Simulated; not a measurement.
**How the smearing shapes the phonons of Tl-Pb-Tl stack of (111) layers**

Does Tl-Pb-Tl stack of (111) layers have a Kohn anomaly or a soft branch that a wide smearing hides? The first relaxation steps of the session are not shown, so no cell shown is the starting entry, unless a step says so.

Method: DFT PBE, scalar-relativistic, plane waves, PAW.

This is a report of a sequence of runs, with most program output left out.

### 1. The cell after earlier relaxation steps

The cell holds 3 atoms: 2 Tl and 1 Pb. Cell: a = 3.512 Å, b = 3.512 Å, c = 35.232 Å, α = 90.0°, β = 90.0°, γ = 120.0°. Vacuum lies along c.

### 2. Relaxing tightly for phonons

Residual forces and stress shift phonon frequencies, so the cell is relaxed again, with tight thresholds and the mesh and smearing of this input. Earlier relaxation steps are not shown.

File input.yaml:

```yaml
crystal:
  lattice:
    - [3.5121020851, 0.0, 0.0]
    - [-1.7560510426, 3.0415696264, 0.0]
    - [0.0, 0.0, 35.231536658]
  atoms:
    - { symbol: Tl, position: [0.0, 0.0, 0.1562083473] }
    - { symbol: Pb, position: [0.3333333333, 0.6666666667, 0.2372273762] }
    - { symbol: Tl, position: [0.6666666667, 0.3333333333, 0.3182464051] }
  periodic: [true, true, false]
kpoints:
  mp_grid: { grid: [9, 9, 1] }
hamiltonian:
  xc: pbe
scf:
  occupations: { method: methfessel_paxton, width: 0.2 }
output:
  forces: true
  stress: true
  eigenvalues: true
  write_density: true
  write_potential: true
  elf: true
  volumetric_format: npy
relax:
  adjacent_minimum: "off"
  f_tol: 0.001
  max_steps: 60
  cell: { stress_2d_tol: 0.002 }
```

On the command line:

```console
> dft run input.yaml --threads 4 --pin off --max-ram 8192MiB --backend cpu --events-out ev --progress --plain --runs-dir out
```

Wall time 5.2 s (4 threads of Intel Xeon 6975P-C (Granite Rapids), shared host); peak memory 0.83 GiB; 19 s of CPU time.

Little changed from the start: no atom moved by 0.005 Å and no cell edge by 0.1 %.

This step gave:

| Item | Value |
| --- | --- |
| metallic on mesh | yes |
| gap on the k-mesh | 0 eV |

Valence density in the ca plane at fractional y = 0.000, with atoms of Tl within 0.2 Å of it. It is the smooth field of the valence electrons, not physical close to the nuclei.

Values in e/Å³, 5 rows by 16 columns, each cell a mean:
```
0.0 0.0 0.0 0.0 0.5 3.8 1.1 0.1 0.1 0.1 0.1 0.1 0.0 0.0 0.0 0.0
0.0 0.0 0.0 0.0 0.1 0.5 0.2 0.1 0.3 0.1 0.2 0.3 0.1 0.0 0.0 0.0
0.0 0.0 0.0 0.0 0.0 0.1 0.1 0.2 0.5 0.2 0.2 0.5 0.1 0.0 0.0 0.0
0.0 0.0 0.0 0.0 0.2 0.9 0.3 0.1 0.2 0.1 0.1 0.2 0.1 0.0 0.0 0.0
0.0 0.0 0.0 0.0 0.6 5.1 1.4 0.1 0.1 0.1 0.1 0.1 0.0 0.0 0.0 0.0
```
Columns run along c (16.0 Å, from fractional 0.00 to 0.45 of the cell), rows up along a (3.5 Å). Atoms in or near the plane, at fractional coordinates: Tl at (0.16, 0.00).

Electrostatic potential energy in the ca plane at fractional y = 0.000, with atoms of Tl within 0.2 Å of it. With pseudopotentials it is smooth inside the atoms' cores, unlike the true potential.

Ten even steps from '0' (-42 eV) to '9' (0 eV), each cell a mean:
```
99999999999971000179999999999999999999999999
99999999999985101589999999999999999999999999
99999999999998767899988889999888899999999999
99999999999999999999986678999876789999999999
99999999999999999999986568999866789999999999
99999999999999888999987778999877899999999999
99999999999987434789998889999988999999999999
99999999999973000379999999999999999999999999
99999999999960000169999999999999999999999999
```
Columns run along c (16.0 Å, from fractional 0.00 to 0.45 of the cell; values clipped at the 3rd and 97th percentile), rows up along a (3.5 Å). Atoms in or near the plane, at fractional coordinates: Tl at (0.16, 0.00).

ELF in the ca plane at fractional y = 0.000, with atoms of Tl within 0.2 Å of it. It is the smooth field of the valence electrons, not physical close to the nuclei.

Values, 5 rows by 16 columns, each cell a mean:
```
0.00 0.00 0.02 0.23 0.41 0.19 0.31 0.19 0.23 0.17 0.13 0.20 0.14 0.04 0.00 0.00
0.00 0.00 0.01 0.09 0.29 0.34 0.24 0.27 0.34 0.27 0.22 0.33 0.29 0.08 0.01 0.00
0.00 0.00 0.00 0.04 0.14 0.20 0.17 0.31 0.38 0.30 0.25 0.38 0.34 0.11 0.01 0.00
0.00 0.00 0.01 0.14 0.35 0.37 0.27 0.24 0.31 0.24 0.20 0.30 0.25 0.06 0.01 0.00
0.00 0.00 0.03 0.25 0.41 0.10 0.30 0.18 0.21 0.15 0.12 0.17 0.11 0.03 0.00 0.00
```
Columns run along c (16.0 Å, from fractional 0.00 to 0.45 of the cell), rows up along a (3.5 Å). Atoms in or near the plane, at fractional coordinates: Tl at (0.16, 0.00).

### 3. Phonons along a line: Fermi–Dirac smearing of 0.1 eV

The smearing blurs the Fermi surface that screens the phonons; a Fermi–Dirac width is an electronic temperature.

File input.yaml:

```yaml
crystal:
  lattice:
    - [3.5109365863, 0.0, 0.0]
    - [-1.7554682932, 3.0405602748, 0.0]
    - [0.0, 0.0, 35.231536658]
  atoms:
    - { symbol: Tl, position: [0.0, 0.0, 0.1561952251] }
    - { symbol: Pb, position: [0.3333333333, 0.6666666667, 0.2372273762] }
    - { symbol: Tl, position: [0.6666666667, 0.3333333333, 0.3182595273] }
  periodic: [true, true, false]
kpoints:
  mp_grid: { grid: [15, 15, 1] }
hamiltonian:
  xc: pbe
scf:
  occupations: { method: fermi_dirac, width: 0.1 }
output:
  eigenvalues: true
phonons:
  method: dfpt
  qpoints: [[0, 0, 0], [0.333333333, 0.0, 0.0]]
```

It took 3 min on 4 threads; peak memory 4.6 GiB; 12 min of CPU time.

Each wavevector solved by linear response. Frequency against |q| along the line; 7 of 9 lines:

```
|q| along the line (Å⁻¹)  mode 1 (cm⁻¹)  mode 2 (cm⁻¹)  mode 3 (cm⁻¹)  mode 4 (cm⁻¹)  mode 5 (cm⁻¹)  mode 6 (cm⁻¹)  mode 7 (cm⁻¹)
                   0.000              0              0              0           17.1           17.1           27.6           27.6
                   0.689           24.0           25.6           27.5           39.0           44.4           51.1           57.0
```

### 4. Phonons along a line: Fermi–Dirac smearing of 0.25 eV

Changes to input.yaml since step 3:

```diff
@@ -15,3 +15,3 @@
 scf:
-  occupations: { method: fermi_dirac, width: 0.1 }
+  occupations: { method: fermi_dirac, width: 0.25 }
 output:
```

Wider smearing eases the sum over k-points of a metal but moves the result away from its zero-temperature value.

Wall time 2.8 min (4 threads); peak memory 4.8 GiB; 11 min of CPU time.

Each wavevector solved by linear response. Table of frequency by |q| along the line; 7 of 9 lines:

```
|q| along the line (Å⁻¹)  mode 1 (cm⁻¹)  mode 2 (cm⁻¹)  mode 3 (cm⁻¹)  mode 4 (cm⁻¹)  mode 5 (cm⁻¹)  mode 6 (cm⁻¹)  mode 7 (cm⁻¹)
                   0.000              0              0              0           16.3           16.3           27.0           27.0
                   0.689           23.3           24.6           27.2           37.1           42.7           49.5           56.6
```

Against step 3 (now smearing width 0.25 eV), the free energy moves by -42.1 meV an atom.

### 5. Phonons along a line: Fermi–Dirac smearing of 0.04 eV

Each wavevector is solved by itself, so no interpolation smooths a dip of the branch.

Changes to input.yaml since step 4:

```diff
@@ -15,3 +15,3 @@
 scf:
-  occupations: { method: fermi_dirac, width: 0.25 }
+  occupations: { method: fermi_dirac, width: 0.04 }
 output:
```

Narrower smearing comes nearer the zero-temperature value but asks more of the mesh.

It took 2.7 min on 4 threads; peak memory 4.3 GiB.

Each wavevector solved by linear response. The frequency by |q| along the line; 7 of 9 lines:

```
|q| along the line (Å⁻¹)  mode 1 (cm⁻¹)  mode 2 (cm⁻¹)  mode 3 (cm⁻¹)  mode 4 (cm⁻¹)  mode 5 (cm⁻¹)  mode 6 (cm⁻¹)  mode 7 (cm⁻¹)
                   0.000              0              0              0           16.7           16.7           27.3           27.3
                   0.689           24.7           25.4           27.9           39.9           44.3           51.3           56.8
```

Against step 3 (now smearing width 0.04 eV), the free energy moves by +4.7 meV an atom.

### 6. Wavevectors along a line: Methfessel–Paxton smearing of 0.2 eV

The smearing blurs the Fermi surface that screens the phonons; a Methfessel–Paxton width blurs it less than a thermal one.

Changes to input.yaml since step 5:

```diff
@@ -15,3 +15,3 @@
 scf:
-  occupations: { method: fermi_dirac, width: 0.04 }
+  occupations: { method: methfessel_paxton, width: 0.2 }
 output:
```

It took 2.9 min on 4 threads; peak memory 4.6 GiB.

Each wavevector solved by linear response. Frequency against |q| along the line; 7 of 9 lines:

```
|q| along the line (Å⁻¹)  mode 1 (cm⁻¹)  mode 2 (cm⁻¹)  mode 3 (cm⁻¹)  mode 4 (cm⁻¹)  mode 5 (cm⁻¹)  mode 6 (cm⁻¹)  mode 7 (cm⁻¹)
                   0.000              0              0              0           16.6           16.6           27.0           27.0
                   0.689           24.9           25.4           27.9             40           44.2           51.4           56.7
```

Against step 3 (now occupations Methfessel-Paxton and smearing width 0.2 eV), the free energy moves by +6.0 meV an atom.

### 7. Smearing and the soft branch

The lowest frequency by |q| along the line:

```
|q| along the line (Å⁻¹)  fermi dirac 0.1 eV, k 15x15x1 (cm⁻¹)  fermi dirac 0.25 eV, k 15x15x1 (cm⁻¹)  fermi dirac 0.04 eV, k 15x15x1 (cm⁻¹)  methfessel paxton 0.2 eV, k 15x15x1 (cm⁻¹)
                   0.000                                     0                                      0                                      0                                           0
                   0.689                                  24.0                                   23.3                                   24.7                                        24.9
```

### 8. Outcome

| Property | Result |
| --- | --- |
| phonon run of the rows without a label of their own | PBE, k 15×15×1 |
| lowest branch at the last solved point, Fermi–Dirac 0.1 eV | 24.0 cm⁻¹ at \|q\| = 0.689 Å⁻¹ |
| lowest branch at the last solved point, Fermi–Dirac 0.25 eV | 23.3 cm⁻¹ at \|q\| = 0.689 Å⁻¹ |
| lowest branch at the last solved point, Fermi–Dirac 0.04 eV | 24.7 cm⁻¹ at \|q\| = 0.689 Å⁻¹ |
| lowest branch at the last solved point, Methfessel–Paxton 0.2 eV | 24.9 cm⁻¹ at \|q\| = 0.689 Å⁻¹ |

What this shows: No branch softens by more than 4 % of the top frequency as the smearing narrows, so no anomaly that hangs on the smearing shows at these points. The line holds 2 wavevectors, so a narrow dip between them would be missed. Between Fermi–Dirac 0.25 eV and Fermi–Dirac 0.04 eV the largest change, with modes counted by rank of frequency, is in mode 9 at |q| = 0 Å⁻¹, from 75.6 to 80.2 cm⁻¹. Where branches cross, a count by rank can hide a softening. At the narrowest width the k mesh may not resolve the Fermi surface, so part of the change can be mesh noise. Spin–orbit coupling, left out here, matters for Pb and Tl. The structure was built by hand as an ordered model, and its stability against other phases was not tested.

[Logs are printed without paths, hosts, clocks, repeated set-up lines and the standing remarks that a program may print on its own settings, such as how far it seeks lower states.]

[Hosts, paths, dates, database ids (printed as entryN), source tags and the programs' standing remarks are cut or masked in the printed files.]
